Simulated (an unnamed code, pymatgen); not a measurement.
**Simulating diffraction from InAgSeO**

Aim: the powder lines of InAgSeO, from the structure by a short script. A made-up structure: cell and coordinates come from a PBE relaxation of a made-up starting structure.

Library: pymatgen 2026.9.24; kinematic powder X-ray diffraction, neutral independent atoms without anomalous dispersion, Lorentz-polarisation factor of an unpolarised beam without monochromator.

## Run 1: Ag Kα (mean) X-rays, λ = 0.560885 Å

File run.py:

```python
from pymatgen.analysis.diffraction.xrd import XRDCalculator
from pymatgen.core import Lattice, Structure

s = Structure.from_spacegroup(
    "I2_12_12_1", Lattice.orthorhombic(5.39456, 6.14175, 10.50511),
    ["In", "Ag", "Se", "O"],
    [[0, 0.75, 0.61061],
     [0.5, 0.25, 0.5722],
     [0.27884, 0, 0.75],
     [0.75, 0.06772, 0]], tol=1e-3)
print(s.composition.formula, "|", len(s), "sites | density %.3f g/cm^3" % s.density)
calc = XRDCalculator(wavelength="AgKa")
pat = calc.get_pattern(s, two_theta_range=(2, 17))
print("2theta      d       I   hkl x multiplicity")
for tt, d, i, hkls in zip(pat.x, pat.d_hkls, pat.y, pat.hkls):
    if i >= 2:
        print("%7.3f %7.4f %7.2f  " % (tt, d, i) + " ".join("(" + " ".join(map(str, h["hkl"])) + ")x%d" % h["multiplicity"] for h in hkls))
```

```console
$ python run.py
```

```text
In4 Ag4 Se4 O4 | 16 sites | density 6.062 g/cm^3
2theta      d       I   hkl x multiplicity
  7.935  4.0531    6.76  (1 1 0)x4
 10.028  3.2088  100.00  (1 1 2)x8
 10.479  3.0709    8.50  (0 2 0)x2
 10.579  3.0420    4.72  (0 1 3)x4
 11.936  2.6973    6.10  (2 0 0)x2
 12.145  2.6510   15.43  (0 2 2)x4
 12.449  2.5866    2.00  (1 2 1)x8
 13.424  2.3994   10.33  (2 0 2)x4
 14.620  2.2040   19.91  (1 1 4)x8
 15.909  2.0265   29.06  (2 2 0)x4
 15.975  2.0182    4.91  (2 1 3)x8
 16.155  1.9959   14.48  (0 2 4)x4
 16.471  1.9578    5.13  (1 0 5)x4
```

Run time: 1.5 s on 4 threads of Arm Neoverse V1, with other jobs on the host, peak memory 0.19 GiB.

13 lines are printed; the strongest is 112 at 10.03° (d = 3.209 Å).

**Reading.** The cell of run 1 is orthorhombic, I2_12_12_1. All indices obey h+k+l=2n, so the lattice is body-centred (I). The space group sets no further condition on zones or rows. Absences alone leave I222, I2_12_12_1, I2mm, Im2m, Imm2 and Immm; intensities must choose among them.

[Logs are printed without paths, hosts, clocks, repeated set-up lines and the standing remarks that a program may print on its own settings, such as how far it seeks lower states.]

[A formula made up here can match a known compound.]
